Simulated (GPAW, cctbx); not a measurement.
# ZnCo3C: what bonding does to one electron reflection, worked out

ZnCo3C, Pm-3m (no. 221), a = 3.7426 Å, b = 3.7426 Å, c = 3.7426 Å, α = 90.00°, β = 90.00°, γ = 90.00°.

```csv
atom,mult.,x,y,z
Zn1,1,0,0,0
Co1,3,0,1/2,1/2
C1,1,1/2,1/2,1/2
```

The structure was built from the perovskite structure type, with a starting volume within about 10 % of a database entry's, and then relaxed; it need not be the stable form.

A DFT run (GPAW, PBE, 550 eV, 6×6×6 k-points, Fermi–Dirac width 0.1 eV, spin-polarised) gives the static X-ray structure factor of 010 as 1.812 e for the conventional cell; superposed free atoms give 1.340 e. **Problem.** Find the Fourier component V of the crystal potential and the two-beam extinction distance at 200 kV in both cases.

**1. Geometry**

The cell volume is Ω = 52.42 Å³ and d(010) = 3.7426 Å, so g = 1/d = 0.2672 Å⁻¹.

**2. The nuclei**

Electrons feel nuclei as well as electrons, so the nuclear charges are summed with the same phases.

Phase sums Σ exp(2πi h·x), turned so that the total is real and positive: Zn -1.000, Co +1.000, C +1.000. Then F_Z = 30 × (-1.000) + 27 × (+1.000) + 6 × (+1.000) = 3.00 e. The electron term has the same sign for this reflection.

**3. Mott–Bethe**

Poisson's equation, term by term, gives V = (e/4πε₀)(F_Z − F)/(πΩg²), with e/4πε₀ = 14.3996 V Å.

The prefactor is 14.3996 × 3.7426²/(π × 52.42) = 1.22472 V per electron. Free atoms: (3.00 − 1.340) × 1.22472 = 2.033 V. Crystal: (3.00 − 1.812) × 1.22472 = 1.455 V. F changes by +35.22 % and V by -28.4 %: the same 0.47 e is measured against F_Z − F = 1.7 e in place of F = 1.3 e.

**4. Extinction distance**

In the two-beam case ξ = 1/(λU) with U = 2γm₀eV/h², that is ξ = 150.41 V Å²/(γλV).

At 200 kV, λ = 0.02508 Å and γ = 1.3914. Free atoms: ξ = 2120 Å. Crystal: ξ = 2963 Å. The thickness fringes go as sin²(πt/ξ), so the two patterns slip by a quarter of a period when t|1/ξ₁ − 1/ξ₀| = 1/4, at t ≈ 186 nm. Thermal motion, absorption and many-beam coupling, left out here, change a real pattern.

**5. Answer**

V(010) is 1.45 V against 2.03 V, and ξ is 2963 against 2120 Å. Limits: static atoms, two beams; a ferromagnetic start is the only order tried, and the real ground state may be antiferromagnetic or insulating.

Run times and hardware (ZnCo3C), on shared hosts:

| program | run | level | atoms | k-mesh | cutoff | hardware | wall time |
| --- | --- | --- | --- | --- | --- | --- | --- |
| GPAW | relaxation | PBE, spin-polarised | 5 | 5×5×5 | 670 eV | 4 MPI ranks of Arm Neoverse V2 | 39 s |
| GPAW | SCF and density | PBE, spin-polarised | 5 | 6×6×6 | 550 eV | 4 MPI ranks of Arm Neoverse V2 | 22 s |
| cctbx | structure factors | – | – | – | – | 1 thread of Arm Neoverse V2 | 0.25 s |

Each time is that of one step. Some steps read the files of earlier runs, which need not all be listed here.

[Outputs are excerpts: Python notices, other lines and further rows are left out; steps that failed or that the build refused (PBEsol, TPSS) are not shown.]

[Logs are printed without paths, hosts, clocks, repeated set-up lines and the standing remarks that a program may print on its own settings, such as how far it seeks lower states.]
